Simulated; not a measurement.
**Simulated STM of 1T-CrO2, 2 layers, AB**

Aim: Tersoff-Hamann images and vacuum spectra of 1T-CrO2, 2 layers, AB.

Method: plane-wave DFT, r2SCAN-D4, built-in PAW, in the first sound run; inputs show where later runs differ.

### Step 1. Starting point

The cell holds 6 atoms: 4 O and 2 Cr. Its edges and angles: a = 2.784 Å, b = 2.784 Å, c = 45.381 Å, α = 90.0°, β = 90.0°, γ = 120.0°. Vacuum lies along c.

### Step 2. Relaxing the slab

The starting cell is a guess, so the in-plane lattice and the atoms are relaxed first, with the slab cut off from its images along the normal.

input.yaml reads:

```yaml
crystal:
  lattice:
    - [2.783753, 0.0, 0.0]
    - [-1.3918765, 2.4108008159, 0.0]
    - [0.0, 0.0, 45.3814341717]
  atoms:
    - { symbol: O, position: [0.6666666667, 0.3333333333, 0.4208769588] }
    - { symbol: Cr, position: [0.0, 0.0, 0.4444627833], spin: 3.0 }
    - { symbol: O, position: [0.3333333333, 0.6666666667, 0.4680486079] }
    - { symbol: O, position: [0.0, 0.0, 0.5319513921] }
    - { symbol: Cr, position: [0.3333333333, 0.6666666667, 0.5555372167], spin: 3.0 }
    - { symbol: O, position: [0.6666666667, 0.3333333333, 0.5791230412] }
  periodic: [true, true, false]
magnetization:
  spin_polarized: true
kpoints:
  mp_grid: { grid: [11, 11, 1] }
hamiltonian:
  xc: r2scan
  dispersion: d4
scf:
  occupations: { method: fermi_dirac, width: 0.05 }
  convergence: { dr2_threshold: 1.0e-09 }
relax:
  f_tol: 0.015
  max_steps: 90
  cell: {}
output:
  write_potential: true
  write_density: true
  volumetric_format: npy
```

On the command line:

```sh
dft run input.yaml --threads 4 --pin off --max-ram 6144MiB --backend cpu --events-out ev --progress --plain --runs-dir out
```

Planned after this: band densities for the images; A changed input. Settings of the main run: cutoff 500 eV, 24×24×1 k-mesh, smearing width 0.05 eV, collinear spin, surface 1T-CrO2, 2 layers, AB, biases (-0.8, -2, -3, 0.8, 2, 3) V, heights (2.5, 4) Å, starting moments -0.09 1.83 -0.1 -0.1 1.83 -0.09 μB.

What does the calculation give for the filled states, sample bias -0.8 V, setpoint the mean density at 2.5 Å; empty states, sample bias +3 V, setpoint the mean density at 2.5 Å; and empty states, sample bias +3 V, setpoint the mean density at 4 Å?

The bright spots lie over O in the filled states and over O in the empty states, with corrugations from 0.059 to 0.41 Å. Between 3 and 5 Å the density falls as exp(−2κz) with κ from 1.42 to 1.64 Å⁻¹, so the current drops by a factor of 17 to 26 per ångström. A spin-polarised tip changes the corrugation; over all biases run the largest change is from 0.25 to 0.29 Å.

| Quantity | Value |
| --- | --- |
| work function | 7.53 eV |
| filled states, sample bias -0.8 V, setpoint the mean density at 2.5 Å | corrugation 0.41 Å, highest over O |
| filled states, sample bias -0.8 V, setpoint the mean density at 4 Å | corrugation 0.13 Å, highest over O |
| filled states, sample bias -2 V, setpoint the mean density at 2.5 Å | corrugation 0.34 Å, highest over O |
| filled states, sample bias -2 V, setpoint the mean density at 4 Å | corrugation 0.087 Å, highest over O |
| filled states, sample bias -3 V, setpoint the mean density at 2.5 Å | corrugation 0.36 Å, highest over O |
| filled states, sample bias -3 V, setpoint the mean density at 4 Å | corrugation 0.098 Å, highest over O |
| empty states, sample bias +0.8 V, setpoint the mean density at 2.5 Å | corrugation 0.37 Å, highest over O |
| empty states, sample bias +0.8 V, setpoint the mean density at 4 Å | corrugation 0.085 Å, highest over O |
| empty states, sample bias +2 V, setpoint the mean density at 2.5 Å | corrugation 0.35 Å, highest over O |
| empty states, sample bias +2 V, setpoint the mean density at 4 Å | corrugation 0.071 Å, highest over O |
| empty states, sample bias +3 V, setpoint the mean density at 2.5 Å | corrugation 0.25 Å, highest over O |
| empty states, sample bias +3 V, setpoint the mean density at 4 Å | corrugation 0.059 Å, highest over O |

The Tersoff-Hamann model takes an s-wave tip and leaves out forces between tip and sample. Images nearer than 3 Å are at the edge of what it can describe. The magnetic order is the one reached from the typed start; other orders were not compared.

Run times and hardware (r2SCAN-D4, spin-polarised, CrO2, 6 atoms, cutoff 500 eV), all on 4 threads of Arm Neoverse V2, shared host:

| run | k-mesh | wall time |
| --- | --- | --- |
| cell relaxation | 11×11×1 | 2.5 min |
| SCF and DOS | 24×24×1 | 1.7 min |
| SCF (altered settings) | 6×6×1 | 17 s |

[Logs are printed without paths, hosts, clocks, repeated set-up lines and the standing remarks that a program may print on its own settings, such as how far it seeks lower states.]

[Hosts, paths, dates, database ids (printed as entryN), source tags and the programs' standing remarks are cut or masked in the printed files.]
